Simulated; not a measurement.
# Simulated STM of 1 layer of BaO on Fe(100), part 3 of 3

Wanted: filled- and empty-state images of 1 layer of BaO on Fe(100).

Plane-wave DFT, PBE-D3(BJ), built-in PAW (the session's first sound run).

So far. Step 2 (Relaxation): The work function of the upper face is 2.29 eV.

## 3. Images and spectra (continued)

Level of this step: plane-wave DFT, PBE-D3(BJ), built-in PAW; Tersoff-Hamann images.

Local density of states 4 A over the top atom against energy, zero at the Fermi level; values in e/(Å³ eV):

| energy (eV) | mean over the cell | over O (atom 9) | over Ba (atom 10) |
| --- | --- | --- | --- |
| -1.90 | 1.4e-5 | 9.7e-6 | 2.2e-5 |
| -1.70 | 2.2e-5 | 1.8e-5 | 2.8e-5 |
| -1.50 | 3.8e-5 | 2.9e-5 | 5.0e-5 |
| -1.30 | 9.9e-5 | 7.9e-5 | 1.3e-4 |
| -1.10 | 6.3e-5 | 5.8e-5 | 7.0e-5 |
| -0.90 | 4.5e-5 | 4.2e-5 | 4.9e-5 |
| -0.70 | 1.0e-4 | 9.9e-5 | 1.1e-4 |
| -0.50 | 8.7e-5 | 8.0e-5 | 9.4e-5 |
| -0.30 | 0.00123 | 0.00115 | 0.00131 |
| -0.10 | 0.00234 | 0.00214 | 0.00256 |
| -0.03 | 0.00260 | 0.00235 | 0.00288 |
| 0.03 | 0.00102 | 9.0e-4 | 0.00115 |
| 0.10 | 0.00205 | 0.00182 | 0.00232 |
| 0.30 | 0.00221 | 0.00187 | 0.00261 |
| 0.50 | 0.00284 | 0.00267 | 0.00303 |
| 0.70 | 0.00409 | 0.00386 | 0.00434 |
| 0.90 | 0.00497 | 0.00455 | 0.00538 |
| 1.10 | 0.00406 | 0.00363 | 0.00453 |
| 1.30 | 0.00353 | 0.00324 | 0.00380 |
| 1.50 | 0.00847 | 0.00827 | 0.00851 |
| 1.70 | 0.00620 | 0.00641 | 0.00569 |
| 1.90 | 0.00644 | 0.00678 | 0.00572 |

Table of spin polarisation of the vacuum states at 4 A by energy, zero at the Fermi level:

| energy (eV) | mean over the cell | over O (atom 9) | over Ba (atom 10) |
| --- | --- | --- | --- |
| -1.90 | 0.891 | 0.851 | 0.929 |
| -1.70 | 0.888 | 0.891 | 0.920 |
| -1.50 | 0.922 | 0.930 | 0.947 |
| -1.30 | 0.980 | 0.982 | 0.985 |
| -1.10 | 0.911 | 0.907 | 0.930 |
| -0.90 | 0.843 | 0.873 | 0.845 |
| -0.70 | 0.895 | 0.929 | 0.875 |
| -0.50 | 0.701 | 0.746 | 0.680 |
| -0.30 | -0.200 | -0.177 | -0.215 |
| -0.10 | -0.568 | -0.551 | -0.578 |
| -0.03 | -0.650 | -0.638 | -0.656 |
| 0.03 | -0.998 | -1.000 | -1 |
| 0.10 | -0.621 | -0.601 | -0.637 |
| 0.30 | -0.0792 | 0.0190 | -0.163 |
| 0.50 | 0.339 | 0.342 | 0.338 |
| 0.70 | 0.418 | 0.406 | 0.440 |
| 0.90 | 0.0457 | 0.0838 | 0.0205 |
| 1.10 | 0.122 | 0.129 | 0.127 |
| 1.30 | 0.197 | 0.142 | 0.252 |
| 1.50 | -0.246 | -0.263 | -0.228 |
| 1.70 | 0.0165 | 0.0284 | -0.00759 |
| 1.90 | -0.174 | -0.124 | -0.255 |

States from -0.4 to 0 eV. Table of planar mean of the window's density by height over the top atom:

| height over the top atom (Å) | planar mean of the window's density (e/Å³) |
| --- | --- |
| 1.50 | 0.00396 |
| 1.75 | 0.00405 |
| 2.00 | 0.00386 |
| 2.25 | 0.00349 |
| 2.50 | 0.00304 |
| 2.75 | 0.00256 |
| 3.00 | 0.00209 |
| 3.25 | 0.00165 |
| 3.50 | 0.00127 |
| 3.75 | 9.6e-4 |
| 4.00 | 7.1e-4 |
| 4.25 | 5.2e-4 |
| 4.50 | 3.8e-4 |
| 4.75 | 2.7e-4 |
| 5.00 | 1.9e-4 |
| 5.25 | 1.4e-4 |
| 5.50 | 9.7e-5 |
| 5.75 | 6.8e-5 |
| 6.00 | 4.7e-5 |
| 6.25 | 3.3e-5 |
| 6.50 | 2.2e-5 |
| 6.75 | 1.5e-5 |

Projected DOS per atom over height of the atomic layer and energy from the Fermi level. Layers: Fe2 Fe2 Fe2 Fe Fe BaO from below.

Values in states/eV, 22 rows by 6 columns, each cell a mean:
```
0.23 0.24 0.26 0.28 0.29 0.15
0.21 0.23 0.25 0.23 0.20 0.11
0.20 0.32 0.25 0.25 0.24 0.08
0.35 0.68 0.60 0.62 0.44 0.20
0.88 1.77 1.68 1.01 0.82 0.21
0.95 1.33 1.50 1.47 1.08 0.26
2.16 1.41 1.16 1.35 1.35 0.21
1.03 0.93 0.80 1.14 1.75 0.26
1.23 0.55 0.78 0.85 1.70 0.29
1.97 0.63 0.75 0.87 0.96 0.23
0.90 1.45 1.47 1.51 0.92 0.12
1.20 2.01 1.97 2.26 1.35 0.10
1.79 3.07 2.64 3.16 1.36 0.16
2.49 2.40 2.31 2.52 1.88 0.25
1.55 1.19 1.23 1.11 1.66 0.24
2.26 1.28 1.54 2.18 2.11 0.23
2.54 1.37 1.45 1.65 1.91 0.21
1.46 1.22 1.56 1.05 1.03 0.82
1.40 1.23 1.27 1.12 1.25 0.90
1.01 1.06 1.03 0.93 1.57 1.43
0.96 0.98 0.80 0.59 1.37 1.35
0.40 0.63 0.63 0.37 0.85 0.72
```
Columns: height of the atomic layer (Å) from 8.5 to 15.3 (not evenly spaced); rows upwards: energy from the Fermi level (eV) from -4.97 to 3.92.

Site moment by atom:

| atom | site moment (μB) |
| --- | --- |
| Fe1 | 2.90 |
| Fe2 | 2.90 |
| Fe3 | 2.36 |
| Fe4 | 2.36 |
| Fe5 | 2.40 |
| Fe6 | 2.40 |
| Fe7 | 2.29 |
| Fe8 | 2.71 |
| O9 | 0.10 |
| Ba10 | 0.03 |

Spin density in the ca plane at fractional y = 0.000, with atoms of Fe and Ba within 0.2 Å of it.

Ten even steps from '0' (0.0 e/Å³) to '9' (5.0 e/Å³), each cell a mean:
```
00000015410000252000000000000000000000000000
00000000000000000000000000000000000000000000
00000000000000000000000000000000000000000000
00122000000220000000000000000000000000000000
00399200002882000000000000000000000000000000
00266100001551000000000000000000000000000000
00000000000000000000000000000000000000000000
00000000000000000000000000000000000000000000
00000002200000121000000000000000000000000000
00000028720000494100000000000000000000000000
```
Columns run along c (16.0 Å, from fractional 0.30 to 0.97 of the cell), rows up along a (3.9 Å). Atoms in or near the plane, at fractional coordinates: Fe at (0.36, 0.50), Fe at (0.42, 0.00), Fe at (0.48, 0.50), Fe at (0.53, 0.00), Ba at (0.65, 0.00).

Band density in the ca plane at fractional y = 0.000, with atoms of Fe and Ba within 0.2 Å of it.

Ten steps, logarithmic in the rise over the least value, from '0' (0.00 Å⁻³) to '9' (0.12 Å⁻³), each cell a mean:
```
11000257741013786432100000111100000000000000
11112234421012454221101100111100000000000000
12344321111122222111000000111100000000000000
13577521013553111000000000011000000000000000
13699620013774100000000000000000000000000000
13699521013664110000000000000000000000000000
12455421112332211110000000011000000000000000
11222332211112333211000000111100000000000000
11111246531013575322101100111100000000000000
11000158840014797432100000111100000000000000
```
Columns run along c (16.0 Å, from fractional 0.30 to 0.97 of the cell), rows up along a (3.9 Å). Atoms in or near the plane, at fractional coordinates: Fe at (0.36, 0.50), Fe at (0.42, 0.00), Fe at (0.48, 0.50), Fe at (0.53, 0.00), Ba at (0.65, 0.00).

Band density in the ca plane at fractional y = 0.000, with atoms of Fe and Ba within 0.2 Å of it.

Ten steps, logarithmic in the rise over the least value, from '0' (0.00 × 1e-1 Å⁻³) to '9' (8.96 × 1e-1 Å⁻³), each cell a mean:
```
00001111268862003797421100000111000000000000
00001111245531012455321100000011000000000000
00011233222112332222211000000000000000000000
00012466521014775211100000000000000000000000
00012489620015996100000000000000000000000000
00012478620015886210000000000000000000000000
00012344321113554211110000000000000000000000
00011122233221112343211000000010000000000000
00001111257752002676421100000111000000000000
00001111169961013798422100000111000000000000
```
Columns run along c (16.0 Å, from fractional 0.26 to 0.93 of the cell), rows up along a (3.9 Å). Atoms in or near the plane, at fractional coordinates: Fe at (0.36, 0.50), Fe at (0.42, 0.00), Fe at (0.48, 0.50), Fe at (0.53, 0.00), Ba at (0.65, 0.00).

By hand: a state at energy E under a flat barrier decays with κ = 0.512 √(barrier in eV) Å⁻¹. For the window at +0.05 V the mean barrier is 2.29 − (+0.03) = 2.26 eV, so κ = 0.77 Å⁻¹ for states at the zone centre; the fit gives 0.61 Å⁻¹. It is smaller, as where the barrier has not reached its full height so near the surface.

Over the biases and setpoints the corrugation runs from 0.077 to 0.76 Å.

## 4. The same run with other settings

A run with a changed input: it repeats the earlier run that gave the images with kpoints.mp_grid.grid from [16, 16, 1] to [4, 4, 1]; its output block differs too.

File input.yaml:

```yaml
crystal:
  lattice:
    - [3.91737157, 0.0, 0.0]
    - [0.0, 3.91737157, 0.0]
    - [0.0, 0.0, 23.905]
  atoms:
    - { symbol: Fe, position: [0.0, 0.5, 0.3555741477], spin: 2.5 }
    - { symbol: Fe, position: [0.5, 0.0, 0.3555741477], spin: 2.5 }
    - { symbol: Fe, position: [0.0, 0.0, 0.4156034302], spin: 2.5 }
    - { symbol: Fe, position: [0.5, 0.5, 0.4156034302], spin: 2.5 }
    - { symbol: Fe, position: [0.0, 0.5, 0.4779584682], spin: 2.5 }
    - { symbol: Fe, position: [0.5, 0.0, 0.4779584682], spin: 2.5 }
    - { symbol: Fe, position: [0.0, 0.0, 0.531118397], spin: 2.5 }
    - { symbol: Fe, position: [0.5, 0.5, 0.5525439685], spin: 2.5 }
    - { symbol: O, position: [0.5, 0.5, 0.6317400248] }
    - { symbol: Ba, position: [0.0, 0.0, 0.6458156368] }
magnetization:
  spin_polarized: true
kpoints:
  mp_grid: { grid: [4, 4, 1] }
hamiltonian:
  xc: pbe
  dispersion: d3bj
scf:
  occupations: { method: fermi_dirac, width: 0.05 }
  convergence: { dr2_threshold: 1.0e-09 }
  n_extra_bands: 22
efield:
  axis: 3
  dipole_correction: true
  ramp_position: 0.97
  ramp_width: 0.06
output:
  band_densities: [{ e_range: [-0.4, 0] }, { e_range: [0, 0.4] }]
  write_potential: true
  write_density: true
  volumetric_format: npy
```

On the command line:

```sh
$ dft run input.yaml --threads 4 --pin off --max-ram 6144MiB --backend cpu --events-out ev --progress --plain --runs-dir out
```

Numbers of over 12 decimals in the logs are rounded to 6 here.

Log:

```text
[...]
Crystal: 10 atoms, lattice volume = 366.841 Å³
Basis set: ecut = 420 eV, 7255 PW (Γ)
Bands: 94, of which v1, the nominal top of the filled ones, is band 72 counted from 1 (71 counted from 0)
Symmetry: 8 space group operations
k-points: 6 of 16
[...]
Starting moments: Σ|m| = 20 μB on 8 of 10 sites
[...]
SCF iter   1: F=—  HF=-42362.071685 eV  |F-HF|=—  |Δ(HF+E_count)|=         —  Δρ=5.29e-2 (↑3.59e-2 ↓5.29e-2)  dr2=3.06e1  dr2_m=3.97e0  M=20.502 μB ∫|m|=20.704 μB  β_m=1.00  ethr=3.10e-3  p=-0.000 e·Å  D=-2.93e-6 V/Å  ΔV_dip=0.00 eV  dr2_dipole=5.99e-1  V_vac-E_F(+/−)=7.37/7.37 eV  ⟨swp⟩=11.6  Hψ=6301  notcnv=0  defer=5
[...]
SCF iter  22: F=-42360.952247 eV  HF=-42360.952247 eV  |F-HF|=0.00e0  |Δ(HF+E_count)|=  2.91e-11  Δρ=1.58e-7 (↑1.02e-7 ↓1.58e-7)  dr2=3.02e-10  dr2_m=8.47e-12  M=20.392 μB ∫|m|=21.351 μB  ethr=1.00e-12  p=0.136 e·Å  D=6.71e-2 V/Å  ΔV_dip=-1.60 eV  dr2_dipole=3.49e-12  V_vac-E_F(+/−)=2.24/3.84 eV  ⟨swp⟩=13.2  Hψ=5685  notcnv=0
[...]
SCF 1 converged in 22 iterations: F = -42360.952247 eV  dr2 = 3.02e-10
[...]
SCF converged after 22 iterations
Magnetization: 20.3925 μB (82.1962 up, 61.8038 down)
Absolute magnetization: 21.3541 μB (∫|ρ↑−ρ↓|, with the PAW one-centre terms)
[...]
Per-site moments (μB) at R_I (Å): [(2.856352, 1.001592), (2.856352, 1.001592), (2.278939, 1.001592), (2.311417, 1.001592), (2.328126, 0.963110), (2.328126, 0.963110), (2.202761, 0.963110), (2.646960, 0.780937), (0.089830, 0.780937), (0.020834, 1.131008)]
Free energy (F): -42360.952247 eV
[...]
Internal energy: -42360.851564 eV  (E = F + TS)
E sigma→0 (E₀):  -42360.901905 eV
Entropy (-TS):   -0.100682 eV (-10.068 meV/atom)
Fermi energy:    4.090250 eV
Dipole field:    D = 0.067089 V/Å  (p = 0.136008 e·Å, saw-weighted, corrected)
Work function:   Φ+ = 2.2359 eV   Φ− = 3.8399 eV
[...]
--- Band table (eV; the first three rows and the last of 12) ---
  k-point 0 ↑: bands = [... 68 lower, 2.4684, 2.8337, 2.8738, 2.9964, 3.1529, 3.1529, 3.1588, 3.1872, ... 18 higher]
  k-point 1 ↑: bands = [... 68 lower, 2.5870, 2.5910, 2.6912, 2.7703, 2.7726, 2.8435, 3.0242, 3.1123, ... 18 higher]
  k-point 2 ↑: bands = [... 68 lower, 2.3730, 2.5425, 2.6574, 2.8013, 2.8689, 2.8765, 2.9420, 2.9597, ... 18 higher]
  k-point 5 ↓: bands = [... 68 lower, 4.8841, 4.9064, 4.9773, 4.9773, 5.3018, 5.3474, 5.5330, 5.5330, ... 18 higher]
--- Band densities, each state counted as filled ---
  window                                       electrons  max residual (eV)  cut levels
  e_range: [-0.4, 0]                 0.812500 + 1.687500             2.9e-6           0
  e_range: [0, 0.4]                  1.812500 + 3.937500             5.0e-6           0
```

The job ended after 22 s (4 threads of Intel Xeon Platinum 8488C (Sapphire Rapids), shared host; peak memory 1.2 GiB).

| quantity | this run | earlier run | difference |
| --- | --- | --- | --- |
| work function, upper face (eV) | 2.236 | 2.289 | -0.053 |
| work function, lower face (eV) | 3.840 | 3.968 | -0.13 |
| dipole along the normal (e·Å) | 0.1360 | 0.1424 | -0.0064 |
| total moment (μB) | 20.39 | 21.04 | -0.65 |
| decay constant at -0.4 V (Å⁻¹) | 0.6082 | 0.5968 | 0.011 |
| corrugation at -0.4 V, setpoint from 3 Å (Å) | 0.6002 | 0.4422 | 0.16 |
| corrugation at -0.4 V, setpoint from 3 Å, polarised tip (Å) | 0.6026 | 0.3742 | 0.23 |
| decay constant at +0.4 V (Å⁻¹) | 0.5852 | 0.6150 | -0.030 |
| corrugation at +0.4 V, setpoint from 3 Å (Å) | 0.6351 | 0.7645 | -0.13 |

What moves beyond 0.01 in its unit (for the dipole 0.5 % and 5e-5 e·Å, for corrugations under 0.1 Å a tenth of their size): total moment (-0.646 μB), corrugation at -0.4 V, setpoint from 3 Å, polarised tip (+0.228 Å), corrugation at -0.4 V, setpoint from 3 Å (+0.158 Å), corrugation at +0.4 V, setpoint from 3 Å (-0.129 Å) and work function, lower face (-0.128 eV), among others.

The change shows in the results, which are not taken further.

## 5. Outcome

* work function: 2.29 eV
* filled states, sample bias -0.05 V, setpoint the mean density at 3 Å: corrugation 0.56 Å, highest over Ba
* filled states, sample bias -0.05 V, setpoint the mean density at 4.5 Å: corrugation 0.10 Å, highest over Ba
* filled states, sample bias -0.4 V, setpoint the mean density at 3 Å: corrugation 0.44 Å, highest over Ba
* filled states, sample bias -0.4 V, setpoint the mean density at 4.5 Å: corrugation 0.079 Å, highest over Ba
* filled states, sample bias -1.2 V, setpoint the mean density at 3 Å: corrugation 0.41 Å, highest over Ba
* filled states, sample bias -1.2 V, setpoint the mean density at 4.5 Å: corrugation 0.077 Å, highest over Ba
* empty states, sample bias +0.05 V, setpoint the mean density at 3 Å: corrugation 0.74 Å, highest over Ba
* empty states, sample bias +0.05 V, setpoint the mean density at 4.5 Å: corrugation 0.12 Å, highest over Ba
* empty states, sample bias +0.4 V, setpoint the mean density at 3 Å: corrugation 0.76 Å, highest over Ba
* empty states, sample bias +0.4 V, setpoint the mean density at 4.5 Å: corrugation 0.15 Å, highest over Ba
* empty states, sample bias +1.2 V, setpoint the mean density at 3 Å: corrugation 0.75 Å, highest over Ba
* empty states, sample bias +1.2 V, setpoint the mean density at 4.5 Å: corrugation 0.11 Å, highest over Ba

What this shows: The bright spots lie over Ba in the filled states and over Ba in the empty states, with corrugations from 0.077 to 0.76 Å. Between 3 and 5 Å the density falls as exp(−2κz) with κ from 0.51 to 0.62 Å⁻¹, so the current drops by a factor of 2.8 to 3.4 per ångström. A spin-polarised tip changes the corrugation; over all biases run the largest change is from 0.76 to 0.63 Å. Windows of 0.1 eV or less hold few states of the mesh, so their images are sensitive to sampling. The Tersoff-Hamann model takes an s-wave tip and leaves out forces between tip and sample. The metal is strained in the plane to fit the layer, and one registry was run. The magnetic order is the one reached from the typed start; other orders were not compared. Spin-orbit coupling is left out, which matters for the bands of elements this heavy. In 2 runs of the series (relax and image) the program warns that electrons reach the sawtooth's ramp, which makes dipole and work function less sure.

[Logs are printed without paths, hosts, clocks, repeated set-up lines and the standing remarks that a program may print on its own settings, such as how far it seeks lower states.]

[Hosts, paths, dates, database ids (printed as entryN), source tags and the programs' standing remarks are cut or masked in the printed files.]
